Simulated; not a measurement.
## Band gap of MoSSe/MoSSe/MoSSe (multilayer of trigonal-prismatic sheets) from density functionals to GW

What gap does each level of theory give for MoSSe/MoSSe/MoSSe (multilayer of trigonal-prismatic sheets), and in what time?

Main program and level: unnamed code; density functionals, hybrids and G0W0, plane waves, PAW.

## Step 1: The starting structure

The cell holds 9 atoms: 3 Mo, 3 S and 3 Se. Cell: a = 3.213 Å, b = 3.213 Å, c = 54.500 Å, α = 90.0°, β = 90.0°, γ = 120.0°. Regions: layer 1 (MoSSe), 3 atoms (1 Mo, 1 S and 1 Se); layer 2 (MoSSe), 3 atoms (1 Mo, 1 S and 1 Se); layer 3 (MoSSe), 3 atoms (1 Mo, 1 S and 1 Se). Vacuum lies along c.

The structure was relaxed with PBE-D3(BJ). The runs that relaxed it are not among those shown. The Coulomb interaction is cut off across the vacuum.

The logs state that the PAW files were generated under PBE.

## Step 2: PBE on the 9×9×1 mesh

Levels along a band path and on the mesh show where this functional puts the band edges.

This step: DFT, PBE, plane waves, PAW; PAW set soft_1.

Contents of input.yaml:

```yaml
crystal:
  lattice:
    - [3.2134993904, 0.0, 0.0]
    - [-1.6067496952, 2.7829721071, 0.0]
    - [0.0, 0.0, 54.5]
  atoms:
    - { symbol: Mo, position: [0.3333333333, 0.6666666667, 0.3876923485] }
    - { symbol: S, position: [0.6666666667, 0.3333333333, 0.4158205254] }
    - { symbol: Se, position: [0.6666666667, 0.3333333333, 0.3563250647] }
    - { symbol: Mo, position: [0.6666666667, 0.3333333333, 0.5017292267] }
    - { symbol: S, position: [0.3333333333, 0.6666666667, 0.529844527] }
    - { symbol: Se, position: [0.3333333333, 0.6666666667, 0.4703934954] }
    - { symbol: Mo, position: [0.3333333333, 0.6666666667, 0.6155233242] }
    - { symbol: S, position: [0.6666666667, 0.3333333333, 0.6436749353] }
    - { symbol: Se, position: [0.6666666667, 0.3333333333, 0.5841645917] }
  periodic: [true, true, false]
kpoints:
  mp_grid: { grid: [9, 9, 1] }
  band_path:
    path:
      - [0, 0, 0]
      - [0.5, 0, 0]
      - [0.3333333333333, 0.3333333333333, 0]
      - [0, 0, 0]
    npoints: 10
hamiltonian:
  xc: pbe
  pseudopotentials: { kind: paw, paw: { folder: soft_1 } }
scf:
  occupations: { method: fermi_dirac, width: 0.02 }
  n_extra_bands: 7
output:
  eigenvalues: true
  write_density: true
  write_potential: true
  elf: true
  volumetric_format: npy
```

Run with:

```bash
$ dft run input.yaml --threads 2 --pin off --max-ram 73728MiB --backend cuda --events-out ev --progress --plain --runs-dir out --devices 1 --max-vram 13GiB
```

Numbers of over 12 decimals in the logs are rounded to 6 here.

What it wrote:

```text
scf.n_extra_bands = 7 over 54 filled bands (N_el = 108.0): the run solves 61 bands
GPUs: using 1 of 1 available (devices: 1).
Engine: dft, x86_64-unknown-linux-gnu
Pseudopotentials: kind: paw
Pseudopotential: Mo, paw, valence charge 14, recommended cutoff 420 eV (normal), soft_1/Mo.paw
Pseudopotential: S, paw, valence charge 6, recommended cutoff 420 eV (normal), soft_1/S.paw
Pseudopotential: Se, paw, valence charge 16, recommended cutoff 420 eV (normal), soft_1/Se.paw
Functional definition: PBE
  parameter kappa = 0.804
  parameter beta = 0.066725
  exchange = pbe_x(kappa = kappa, mu = beta*pi^2/3)
  correlation = pbe_c(beta = beta)
device memory: the entry about to start is reckoned to put 4.6 GiB on a device that reports 41.4 GiB free (of which the cap on the GPU budget leaves the run 13.0 GiB)
GPU FFT provider: cuFFT
GPU libraries: cuBLAS 13.8.2, cuFFT 12.4.0, cuSOLVER 12.3.4
Crystal: 9 atoms, lattice volume = 487.398 Å³
Basis set: ecut = 420 eV, 9663 PW (Γ)
Bands: 61, of which v1, the nominal top of the filled ones, is band 54 counted from 1 (53 counted from 0)
Symmetry: 6 space group operations
Space group: P3m1 (ITA 156), of the structure as read, at distance tolerance 7.9e-5 Å
k-points: 12 of 81 (time reversal used)
Non-local potential: Mo, projectors of the file, l = 0: 3, l = 1: 2, l = 2: 2, l = 3: 1
Non-local potential: S, projectors of the file, l = 0: 2, l = 1: 2, l = 2: 1
Non-local potential: Se, projectors of the file, l = 0: 2, l = 1: 2, l = 2: 3, l = 3: 1
PAW form: soft (Blöchl's): semilocal exchange-correlation on the pseudo side does not see the compensation charge
PAW one-centre angular grid: Mo, 590 points (default); XC on 64 Gauss nodes
PAW one-centre angular grid: S, 110 points (default); XC on 64 Gauss nodes
PAW one-centre angular grid: Se, 590 points (default); XC on 64 Gauss nodes
Initial density: superposition of atomic densities (neutral atoms: chi_scale 0, normalization atom)
Initial wavefunctions: pseudopotential atomic-orbital guess
GPU buffer pool allocated for 216000 grid points (all kernels)
GPU transforms: local potential and band sums: pruned to the plane-wave sphere, on 24×24×375
Functional: x = pbe(κ = 0.804, μ = 0.219515), c = pbe(β = 0.066725)
SCF iter   1: F=—  HF=-33992.076850 eV  |F-HF|=—  |Δ(HF+E_count)|=         —  Δρ=4.63e-2  dr2=1.63e1  ethr=3.10e-3  ⟨swp⟩=11.8  Hψ=4250  notcnv=0
preconditioner: auto → Resta (q_TF=auto, 2.122 Å⁻¹)  ε∞=3.3  [insulator: Δε(μ)=1.010 eV  Ē_g=8.197 eV  σ=0.020 eV  W_gap=1.00  n_scr=36 (ndim 8)  ℏωp=12.4 eV  f_vac=0.646  D(μ)=0.00/eV (n_scr^D=0)  ε∞_Penn≈3.3  vacuum switching on, ρ_ref=4.9e-3 e/Å³]
SCF iter   2: F=—  HF=-33989.954328 eV  |F-HF|=—  |Δ(HF+E_count)|=    2.12e0  Δρ=2.83e-2  dr2=3.97e1  ethr=3.10e-3  ⟨swp⟩=4.6  Hψ=2029  notcnv=0  defer=29  recentre
preconditioner: auto → LDOS  [insulator: Δε(μ)=0.058 eV  Ē_g=6.952 eV  σ=0.020 eV  W_gap=0.51  n_scr=36 (ndim 8)  ℏωp=12.4 eV  f_vac=0.647  D(μ)=7.79/eV (n_scr^D=28)  ε∞_Penn≈4.2  β→1.0]
SCF iter   3: F=—  HF=-33989.011734 eV  |F-HF|=—  |Δ(HF+E_count)|=   9.43e-1  Δρ=2.04e-2  dr2=3.19e0  ethr=3.10e-3  ⟨swp⟩=4.8  Hψ=1819  notcnv=0  defer=17
SCF iter   4: F=—  HF=-33988.544376 eV  |F-HF|=—  |Δ(HF+E_count)|=   4.67e-1  Δρ=4.42e-3  dr2=9.26e-1  ethr=2.96e-3  ⟨swp⟩=4.0  Hψ=1336  notcnv=0  defer=21
SCF iter   5: F=—  HF=-33988.602209 eV  |F-HF|=—  |Δ(HF+E_count)|=   5.78e-2  Δρ=5.06e-3  dr2=1.73e0  ethr=8.58e-4  ⟨swp⟩=5.4  Hψ=1665  notcnv=0  defer=22
SCF iter   6: F=—  HF=-33988.457482 eV  |F-HF|=—  |Δ(HF+E_count)|=   1.45e-1  Δρ=1.65e-3  dr2=9.53e-2  ethr=8.58e-4  ⟨swp⟩=4.2  Hψ=1198  notcnv=0  defer=21
SCF iter   7: F=—  HF=-33988.455381 eV  |F-HF|=—  |Δ(HF+E_count)|=   2.10e-3  Δρ=7.39e-4  dr2=2.44e-2  ethr=8.82e-5  ⟨swp⟩=3.9  Hψ=1296  notcnv=0  defer=19
SCF iter   8: F=—  HF=-33988.455365 eV  |F-HF|=—  |Δ(HF+E_count)|=   1.53e-5  Δρ=3.43e-4  dr2=9.65e-3  ethr=2.26e-5  ⟨swp⟩=3.2  Hψ=1117  notcnv=0  defer=19
SCF iter   9: F=—  HF=-33988.455259 eV  |F-HF|=—  |Δ(HF+E_count)|=   1.07e-4  Δρ=2.37e-4  dr2=7.81e-3  ethr=8.94e-6  ⟨swp⟩=1.7  Hψ=842  notcnv=0  defer=19
SCF iter  10: F=—  HF=-33988.454594 eV  |F-HF|=—  |Δ(HF+E_count)|=   6.65e-4  Δρ=2.17e-4  dr2=2.52e-3  ethr=7.23e-6  ⟨swp⟩=4.1  Hψ=1010  notcnv=0  defer=19
SCF iter  11: F=—  HF=-33988.454038 eV  |F-HF|=—  |Δ(HF+E_count)|=   5.56e-4  Δρ=2.05e-4  dr2=1.05e-3  ethr=2.33e-6  ⟨swp⟩=3.7  Hψ=1173  notcnv=0  defer=17
SCF iter  12: F=—  HF=-33988.454010 eV  |F-HF|=—  |Δ(HF+E_count)|=   2.77e-5  Δρ=1.02e-4  dr2=1.13e-4  ethr=9.71e-7  ⟨swp⟩=2.8  Hψ=1127  notcnv=0  defer=17
SCF iter  13: F=—  HF=-33988.454000 eV  |F-HF|=—  |Δ(HF+E_count)|=   1.04e-5  Δρ=4.46e-5  dr2=3.30e-5  ethr=1.04e-7  ⟨swp⟩=3.2  Hψ=1272  notcnv=0  defer=17
SCF iter  14: F=—  HF=-33988.454187 eV  |F-HF|=—  |Δ(HF+E_count)|=   1.87e-4  Δρ=2.40e-5  dr2=6.26e-6  ethr=3.06e-8  ⟨swp⟩=3.0  Hψ=1163  notcnv=0  defer=17
SCF iter  15: F=—  HF=-33988.454188 eV  |F-HF|=—  |Δ(HF+E_count)|=   9.52e-7  Δρ=1.18e-5  dr2=1.50e-6  ethr=5.80e-9  ⟨swp⟩=3.2  Hψ=1339  notcnv=0  defer=17
SCF iter  16: F=—  HF=-33988.454188 eV  |F-HF|=—  |Δ(HF+E_count)|=   2.78e-8  Δρ=4.39e-6  dr2=1.37e-7  ethr=1.39e-9  ⟨swp⟩=3.2  Hψ=1159  notcnv=0  defer=17
SCF iter  17: F=-33988.454188 eV  HF=-33988.454188 eV  |F-HF|=2.76e-9  |Δ(HF+E_count)|=   5.95e-8  Δρ=1.82e-6  dr2=3.71e-8  ethr=9.26e-11  ⟨swp⟩=17.0  Hψ=2926  notcnv=0
SCF 1 converged in 17 iterations: F = -33988.454188 eV  dr2 = 3.71e-8
[...]
device memory: the entry about to start is reckoned to put 3.2 GiB on a device that reports 40.9 GiB free (of which the cap on the GPU budget leaves the run 12.9 GiB)
NSCF: frozen V_eff on 31 k-points
WARN: The output density's exchange-correlation potential varies sharply where the density is thin. Do not read a vacuum level from v_tot or v_xc, or from such a field of the output density. On a cell that repeats whose density bears no net charge and no dipole along the vacuum's axis use v_es (v_loc + v_h of the components); under efield.dipole_correction with no amplitude use v_es + v_field, which holds any externa [...]
SCF converged after 17 iterations
Free energy (F): -33988.454188 eV
Harris-Foulkes:  -33988.454188 eV  (|F-HF|=2.76e-9)
Internal energy: -33988.454159 eV  (E = F + TS)
E sigma→0 (E₀):  -33988.454174 eV
Entropy (-TS):   -0.000029 eV (-0.003 meV/atom)
Fermi energy:    -4.705204 eV
--- Per-component energies (eV) ---
  E_band       = -3291.939140
  E_kinetic    = 1920.097389
  E_local      = -908958.234300  (includes V_loc(G=0)·N_el)
  E_nonlocal   = -514.734860
  E_hartree    = 453257.072352
  E_xc         = -1053.424642
  E_vxc        = -1182.220148  (∫ρ·V_xc dr)
  E_paw        = -17850.558190  (= ΣΔE_a)
  E_vpaw       = -1070.926332  (= ΣTr[D̂ρ^β])
  E_aug_tail   = -0.000961  (compensation charges beyond the density's cutoff)
  E_ewald      = 439211.329053
  E_smearing   = -0.000029  (= −TS)
  E_closure    = 0.000000  (closes the sum)
  Σ components = -33988.454188   (vs F -33988.454188, Δ=0.00e0)
--- Band table (eV; the first three rows and the last of 12) ---
  k-point 0: bands = [... 50 lower, -6.1245, -5.8159, -5.3688, -4.8158, -3.3918, -3.3918, -3.0334, -3.0334, ... 3 higher]
  k-point 1: bands = [... 50 lower, -6.2560, -5.8791, -5.4349, -5.0409, -3.7102, -3.5093, -3.3658, -3.0296, ... 3 higher]
  k-point 2: bands = [... 50 lower, -6.4572, -6.3764, -6.0368, -5.5391, -4.2983, -3.7846, -3.6971, -3.2417, ... 3 higher]
  k-point 11: bands = [... 50 lower, -7.1185, -6.2670, -5.6507, -4.9961, -4.5741, -3.9477, -3.5958, -3.3003, ... 3 higher]
```

Elapsed: 8.8 s, on 1 × NVIDIA H100 80GB HBM3 (shared by 6 runs) with 2 threads of AMD EPYC 7R13 (Zen 3), shared host; peak memory 1.2 GiB.

This step gave:

```yaml
filled_bands: 54
gap: 0.2311 eV
valence_top_at: Γ
conduction_bottom_at: k = (0.167, 0.167, 0.000)
least_direct_gap: 0.4220 eV
cell_height: 54.5 Å
thickness_between_outer_atoms: 15.66 Å
ionisation_potential_top_face: 5.833 eV
electron_affinity_top_face: 5.602 eV
```

Over mesh and path the gap is 0.231 eV, from k = Γ to k = (0.167, 0.167, 0.000). The least direct gap found is 0.422 eV, at k = (0.333, 0.333, 0.000). The program's warnings for this run: xc potential rough in thin density.

## Step 3: PBE+SOC on the 9×9×1 mesh

This run has two-component orbitals with spin-orbit coupling.

This step: DFT, PBE with spin-orbit coupling, plane waves, PAW; PAW set soft_1.

input.yaml: that of step 2 with these lines changed.

```diff
@@ -20,18 +20,17 @@
     path:
-      - [0, 0, 0]
-      - [0.5, 0, 0]
-      - [0.3333333333333, 0.3333333333333, 0]
-      - [0, 0, 0]
-    npoints: 10
+      - [0.0, 0.0, 0.0]
+      - [0.5, 0.0, 0.0]
+      - [0.3333333333, 0.3333333333, 0.0]
+      - [0.1666666667, 0.1666666667, 0.0]
+    npoints: 1
 hamiltonian:
   xc: pbe
-  pseudopotentials: { kind: paw, paw: { folder: soft_1 } }
+  pseudopotentials: { kind: paw_fr, paw: { folder: soft_1 } }
 scf:
   occupations: { method: fermi_dirac, width: 0.02 }
-  n_extra_bands: 7
+  n_extra_bands: 14
+magnetization:
+  noncollinear: true
+  spin_orbit: true
 output:
   eigenvalues: true
-  write_density: true
-  write_potential: true
-  elf: true
-  volumetric_format: npy
```

What it wrote:

```text
[...]
GPUs: using 1 of 1 available (devices: 1).
[...]
non-collinear run that drives no moment, with spin-orbit: no starting moment large enough to seed its density (crystal.atoms[].spin), no starting occupations that ask for one, no magnetisation constraint and no magnetic field, so the semilocal B_xc is pinned to zero
[...]
GPU FFT provider: cuFFT
GPU libraries: cuBLAS 13.8.2, cuFFT 12.4.0, cuSOLVER 12.3.4
Crystal: 9 atoms, lattice volume = 487.398 Å³
Basis set: ecut = 420 eV, 9663 PW (Γ)
Bands: 122, of which v1, the nominal top of the filled ones, is band 108 counted from 1 (107 counted from 0)
Symmetry: 6 space group operations + 6 with time reversal
[...]
k-points: 12 of 81 (time reversal used)
Projection manifold: j_resolved (fully-relativistic pseudo-atomic orbitals)
[...]
GPU buffer pool allocated for 216000 grid points (all kernels)
[...]
site 6: m = (+0.0000, +0.0000, +0.0000) μB, |m| = 0.0000 μB  (R = 0.99 Å)
  site 7: m = (+0.0000, +0.0000, +0.0000) μB, |m| = 0.0000 μB  (R = 0.99 Å)
  site 8: m = (+0.0000, +0.0000, +0.0000) μB, |m| = 0.0000 μB  (R = 1.04 Å)
Free energy (F): -33992.468383 eV
[...]
Internal energy: -33992.468345 eV  (E = F + TS)
E sigma→0 (E₀):  -33992.468364 eV
Entropy (-TS):   -0.000038 eV (-0.004 meV/atom)
Fermi energy:    -4.700607 eV
[...]
--- Band table (eV; the first three rows and the last of 12) ---
  k-point 0: bands = [... 104 lower, -5.3619, -5.3619, -4.8052, -4.8052, -3.4413, -3.4413, -3.3556, -3.3556, ... 10 higher]
  k-point 1: bands = [... 104 lower, -5.4330, -5.4315, -5.0324, -5.0298, -3.7312, -3.7186, -3.5156, -3.5013, ... 10 higher]
  k-point 2: bands = [... 104 lower, -6.0316, -6.0198, -5.5418, -5.5247, -4.3117, -4.2802, -3.7924, -3.7855, ... 10 higher]
  k-point 11: bands = [... 104 lower, -5.7265, -5.5667, -5.0725, -4.9099, -4.5811, -4.5680, -3.9537, -3.9430, ... 10 higher]
  ° read free of the cell's end (the report's vacuum.weakly_bound_levels)
[key lines of the parts left out:]
SCF converged after 16 iterations
Magnetization: |M| = 0.0000 μB,  M = (+0.0000, +0.0000, +0.0000) μB
```

Run time: 16 s. Hardware: 1 × NVIDIA H100 80GB HBM3 (shared by 6 runs) with 2 threads; peak memory 1.2 GiB; 21 s of CPU time.

This step gave:

```
gap                             : 0.2146 eV
valence top at                  : Γ
conduction bottom at            : k = (0.167, 0.167, 0.000)
least direct gap                : 0.3288 eV
cell height                     : 54.5 Å
thickness between outer atoms   : 15.66 Å
ionisation potential (top face) : 5.825 eV
electron affinity (top face)    : 5.610 eV
```

Over mesh and listed points the gap is 0.215 eV, from k = Γ to k = (0.167, 0.167, 0.000). The least direct gap found is 0.329 eV, at k = (0.333, 0.333, 0.000). PBE+SOC against PBE: 0.215 − 0.231 = −0.016 eV, with the same mesh, set of files (read in its fully relativistic form for the spin-orbit run) and cutoff, and both edges at the same k points. The spin-orbit run sees mesh and listed points alone, so its gap is an upper bound: the coupling can move an edge off these points, the more so as this crystal has no centre of inversion, and the change over the zone, its sign included where it is small, is not known.

## Step 4: HSE06 on the 9×9×1 mesh

HSE06 mixes in a quarter of exact exchange at short range.

This step: DFT, HSE06, plane waves, PAW; PAW set soft_1.

input.yaml: that of step 3 with these lines changed.

```diff
@@ -26,11 +26,12 @@
 hamiltonian:
-  xc: pbe
-  pseudopotentials: { kind: paw_fr, paw: { folder: soft_1 } }
+  xc: hse06
+  pseudopotentials: { kind: paw, paw: { folder: soft_1 } }
 scf:
-  occupations: { method: fermi_dirac, width: 0.02 }
-  n_extra_bands: 14
-magnetization:
-  noncollinear: true
-  spin_orbit: true
+  occupations: { method: fixed }
+  n_extra_bands: 7
 output:
   eigenvalues: true
+  write_density: true
+  write_potential: true
+  elf: true
+  volumetric_format: npy
```

What it wrote:

```text
[...]
GPUs: using 1 of 1 available (devices: 1).
[...]
davidson cushion auto → on  (no smearing: the cushion is to keep the highest requested band from converging to the state above it; pin scf.eigensolver.cushion to override)
[...]
GPU FFT provider: cuFFT
GPU libraries: cuBLAS 13.8.2, cuFFT 12.4.0, cuSOLVER 12.3.4
Crystal: 9 atoms, lattice volume = 487.398 Å³
Basis set: ecut = 420 eV, 9663 PW (Γ)
[...]
k-point 0: bands = [... 50 lower, -6.6213, -6.3576, -5.8245, -5.1960, -3.1775, -3.1775, -2.8295, -2.8295, ... 3 higher]
  k-point 1: bands = [... 50 lower, -6.8035, -6.4139, -5.9228, -5.4479, -3.5461, -3.3078, -3.1797, -2.7946, ... 3 higher]
  k-point 2: bands = [... 50 lower, -7.0469, -6.9530, -6.5847, -6.0195, -4.1990, -3.6602, -3.5069, -3.0113, ... 3 higher]
  k-point 11: bands = [... 50 lower, -7.8381, -6.7595, -6.0629, -5.3318, -4.5994, -3.8961, -3.3863, -3.1685, ... 3 higher]
  the weakly bound empty levels are not read free of the cell's end (exact_exchange)
[key lines of the parts left out:]
Free energy (F): -34000.407494 eV
Fermi energy:    -5.195979 eV
```

Wall time 2.2 min (1 × NVIDIA H100 80GB HBM3 (shared by 6 runs) with 2 threads); peak memory 2.8 GiB.

This step gave:

| Property | Result |
| --- | --- |
| gap | 0.5966 eV |
| valence top at | Γ |
| conduction bottom at | K |
| least direct gap | 0.7324 eV |
| ionisation potential (top face) | 6.306 eV |
| electron affinity (top face) | 5.710 eV |
| exact-exchange fraction | 0.25 |

Over mesh and listed points the gap is 0.597 eV, from k = Γ to k = (0.333, 0.333, 0.000). The least direct gap found is 0.732 eV, at k = (0.333, 0.333, 0.000). HSE06 against PBE: 0.597 − 0.231 = +0.366 eV. The runs also differ in occupations, and the conduction bottom lies at another k point, so how much of this comes from the functional alone is not known. The program's warnings for this run: metallic iterate; xc potential rough in thin density.

## Step 5: G0W0@PBE, 9×9×1 mesh, 648 empty bands, screening to 70 eV, PAW set soft_1 files

G0W0 replaces the xc potential by a self-energy built once from the orbitals of the start. Levels are corrected in the window of bands that the input names, at points of the mesh.

This step: G0W0 on PBE, plane waves, PAW; PAW set soft_1.

input.yaml: that of step 4 with these lines changed.

```diff
@@ -18,11 +18,4 @@
   mp_grid: { grid: [9, 9, 1] }
-  band_path:
-    path:
-      - [0.0, 0.0, 0.0]
-      - [0.5, 0.0, 0.0]
-      - [0.3333333333, 0.3333333333, 0.0]
-      - [0.1666666667, 0.1666666667, 0.0]
-    npoints: 1
 hamiltonian:
-  xc: hse06
+  xc: pbe
   pseudopotentials: { kind: paw, paw: { folder: soft_1 } }
@@ -30,8 +23,8 @@
   occupations: { method: fixed }
-  n_extra_bands: 7
-output:
-  eigenvalues: true
-  write_density: true
-  write_potential: true
-  elf: true
-  volumetric_format: npy
+  convergence: { dr2_threshold: 1.0e-10 }
+gw:
+  n_empty_bands: 648
+  ecut_chi: 70.0
+  qp_bands: [v3, c3]
+  qp_kpoints: band_edges
+  screening: { model: contour_deformation }
```

What it wrote:

```text
GPUs: using 1 of 1 available (devices: 1).
[...]
GPU FFT provider: cuFFT
GPU libraries: cuBLAS 13.8.2, cuFFT 12.4.0, cuSOLVER 12.3.4
Crystal: 9 atoms, lattice volume = 487.398 Å³
Basis set: ecut = 420 eV, 9663 PW (Γ)
Bands: 65, of which v1, the nominal top of the filled ones, is band 54 counted from 1 (53 counted from 0)
Symmetry: 6 space group operations
[...]
k-points: 12 of 81 (time reversal used)
[...]
1    53     -5.4341   -18.6620     1.3832   -17.2574  0.7344    -5.4555    -5.4555  root
[...]
11    54     -4.9948   -18.9586     0.5068   -18.6135  0.7282    -4.8335    -4.8332  root
    11    55     -4.5754   -16.1112    -3.6627   -20.4661  0.7231    -3.8717    -3.8833  root
    11    56     -3.9475   -16.1225    -3.6690   -20.4737  0.7273    -3.2555    -3.2653  root
    11    57     -3.5968   -12.7594    -4.1538   -17.5107  0.7373    -2.9898    -2.9993  root
[key lines of the parts left out:]
SCF converged after 27 iterations
Free energy (F): -33988.454184 eV
Fermi energy:    -4.814767 eV
```

Wall time 4.9 min (1 × NVIDIA H100 80GB HBM3 (shared by 6 runs) with 2 threads); peak memory 3.8 GiB; 6.9 min of CPU time.

Numbers from this step:

```yaml
bands_summed: 702
plane_waves_in_the_screening_matrix: 639
g0w0_gap_over_the_corrected_points: 0.7378 eV
k_of_the_valence_top: 0, 0, 0
k_of_the_conduction_bottom: 0.1111, 0.2222, 0
starting_gap_on_the_mesh: 0.2393 eV
z_at_the_valence_top: 0.7310
z_at_the_conduction_bottom: 0.7361
least_direct_g0w0_gap_over_the_corrected_points: 0.9499 eV
```

Over all 12 irreducible mesh points the G0W0 gap is 0.738 eV, from k = Γ to k = (0.111, 0.222, 0.000). The PBE gap of this run on the mesh is 0.239 eV. Other states bound it: the two that bound the G0W0 gap lie 0.294 eV apart in PBE, so state for state the correction is 0.738 − 0.294 = +0.444 eV, while gap against gap it is 0.738 − 0.239 = +0.499 eV. The program's warnings for this run: metallic iterate.

[end of part 1 of 2]

[Paths, hosts, dates, memory and timing lines, banners, echoed tables and standing remarks are left out of the program output.]

[Logs are printed without paths, hosts, clocks, repeated set-up lines and the standing remarks that a program may print on its own settings, such as how far it seeks lower states.]

[Runs of the session that timed out or met a known fault of the program may be left out.]

[Cells called generated may have been cut or substituted from an entry of the Crystallography Open Database or the Materials Project.]

[Hosts, paths, dates, database ids (printed as entryN), source tags and the programs' standing remarks are cut or masked in the printed files.]
